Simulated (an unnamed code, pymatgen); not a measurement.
# Indexing a powder pattern

A single-phase powder gives the lines below with Cu Kα (mean) X-rays, λ = 1.54184 Å. Its formula is LiCu3S3. Its calculated density is 4.26 g/cm³.

Calculated pattern (pymatgen): kinematic powder X-ray diffraction, neutral independent atoms without anomalous dispersion, Lorentz-polarisation factor of an unpolarised beam without monochromator, no thermal factor. Listed are the 25 strongest lines between 0° and 70°, the first 20.

2θ in degrees (relative intensity): 8.628 (38), 17.306 (5.6), 26.085 (22), 26.661 (26), 28.072 (50), 31.961 (48), 35.023 (40), 38.061 (100), 39.101 (4.4), 42.090 (2.6), 44.187 (1.6), 44.553 (3.8), 46.725 (16), 52.356 (38), 52.679 (46), 54.920 (32), 55.709 (1.4), 59.707 (2.5), 60.905 (8.5), 61.780 (6.7)

Q: What are the crystal system, the lattice parameters and the possible space groups?

A cell with tetragonal axes accounts for every line: 1/d² = (h² + k²)/a² + l²/c². Least squares over the listed lines gives 1/a² = 0.089448 and 1/c² = 0.009521 Å⁻².

```
2θ (°)  1/d² obs  hkl  1/d² calc
 8.628   0.00952  001    0.00952
17.306   0.03809  002    0.03808
26.085   0.08569  003    0.08569
26.661   0.08945  100    0.08945
28.072   0.09897  101    0.09897
31.961   0.12753  102    0.12753
35.023   0.15234  004    0.15234
38.061   0.17890  110    0.17890
39.101   0.18842  111    0.18842
42.090   0.21698  112    0.21698
44.187   0.23803  005    0.23803
44.553   0.24179  104    0.24179
46.725   0.26459  113    0.26459
52.356   0.32747  105    0.32748
52.679   0.33124  114    0.33124
54.920   0.35779  200    0.35779
55.709   0.36732  201    0.36732
59.707   0.41693  115    0.41693
60.905   0.43221  106    0.43221
61.780   0.44348  203    0.44348
```

Cell: a = 3.3436 Å, c = 10.2483 Å; volume 114.6 Å³.

In the true structure no condition holds for general hkl: the lattice is primitive. The space group sets no further condition on zones or rows. Absences alone leave P4, P-4, P4/m, P422, P4mm, P-42m, P-4m2 and P4/mmm; intensities must choose among them.

Z = ρV/(1.6605 M) = 4.26 × 114.6/(1.6605 × 293.77) = 1.00, so Z = 1.

The pattern was computed from this structure, LiCu3S3, P4mm (no. 99):

```csv
site,atom,x,y,z
1a,Cu,0,0,0.5413
1b,Cu,1/2,1/2,0.2548
1a,Cu,0,0,0.9944
1b,S,1/2,1/2,0.4925
1a,S,0,0,0.2033
1a,S,0,0,0.7860
1b,Li,1/2,1/2,0.7406
```

The structure is made up (other elements in a known structure type) and was relaxed with DFT (PBE) in that symmetry; it need not be stable.

Run times and hardware (LiCu3S3), all on 4 threads of Arm Neoverse V2, shared host:

| program | run | level | atoms | k-mesh | cutoff | wall time |
| --- | --- | --- | --- | --- | --- | --- |
| pymatgen | X-ray powder pattern | – | – | – | – | 1.4 s |
| unnamed code | cell relaxation | PBE, spin-polarised | 7 | 8×8×3 | 420 eV | 86 s |

[Logs are printed without paths, hosts, clocks, repeated set-up lines and the standing remarks that a program may print on its own settings, such as how far it seeks lower states.]

[A formula made up here can match a known compound.]
